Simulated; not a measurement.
Entries from a set of simulations; values are calculated unless marked as measured.

## InAs (model cell, started as layered BN type): phonons and vibrational spectra

Symmetry: P6_3/mmc, No. 194, hexagonal system. Conventional cell: a = 4.599 Å, b = 4.599 Å, c = 6.016 Å, α = 90.00°, β = 90.00°, γ = 120.00°. Nearest to In lie 5 As at 2.66 to 3.01 Å. Nearest to As lie 5 In at 2.66 to 3.01 Å. Farther neighbours are not listed.

```xyz
4
Lattice="4.5991 0.0000 0.0000 -2.2996 3.9830 0.0000 0.0000 0.0000 6.0160" Properties=species:S:1:pos:R:3 pbc="T T T"
In    0.0000    2.6553    1.5040
In    2.2996    1.3277    4.5120
As    2.2996    1.3277    1.5040
As    0.0000    2.6553    4.5120
```

```yaml
method: DFT r2SCAN, scalar-relativistic, plane waves, PAW; PAW set soft_1
program: unnamed code
settings_of_one_run: cutoff 500 eV, 12×12×6 k-mesh, 2×2×1 q-mesh, Methfessel-Paxton occupations, smearing width 0.2 eV, PAW set soft 1
cost: 2 runs, 20 min in all on 4 threads of Intel Xeon Platinum 8375C at 2.90GHz (Ice Lake), shared host (the runs of this entry)
notes: The structure was built from a prototype and need not be the compound’s stable phase. The program’s warnings: eigensolver not converged and vibrations at or below zero. The q mesh is too sparse to interpolate, so only the solved wavevectors are given. With no gap, or one that is small against the smearing, the frequencies hang on the k mesh and the smearing, most of all near Kohn anomalies. A phonon run warned that its eigensolver left some bands unconverged in a pass. The starting cell was built on a prototype and not taken from a measurement, so the phase need not exist. These are harmonic frequencies at zero temperature: anharmonic shifts, linewidths and thermal expansion are left out.
space_group_within_0p01_a: P6_3/mmc
volume_per_atom: 27.6 Å³
electronic_character: no gap on this mesh
highest_optical_mode_at_the_zone_centre_no_lo_to_term: 213 cm⁻¹
lowest_optical_zone_centre_mode: -121 cm⁻¹
lowest_mode_on_the_q_mesh_acoustic_modes_at_gamma_apart: -121 cm⁻¹
imaginary_modes_on_the_2x2x1_q_mesh: yes
```

Modes are clearly imaginary (beyond 10i cm⁻¹) at 2 of the 2 irreducible wavevectors, most at Γ (120.9i cm⁻¹), so this structure is not a minimum of the energy. The optical modes at Γ span -121 to 213 cm⁻¹ (negative means imaginary).

[Logs are printed without paths, hosts, clocks, repeated set-up lines and the standing remarks that a program may print on its own settings, such as how far it seeks lower states.]

[Hosts, paths, dates, database ids (printed as entryN), source tags and the programs' standing remarks are cut or masked in the printed files.]
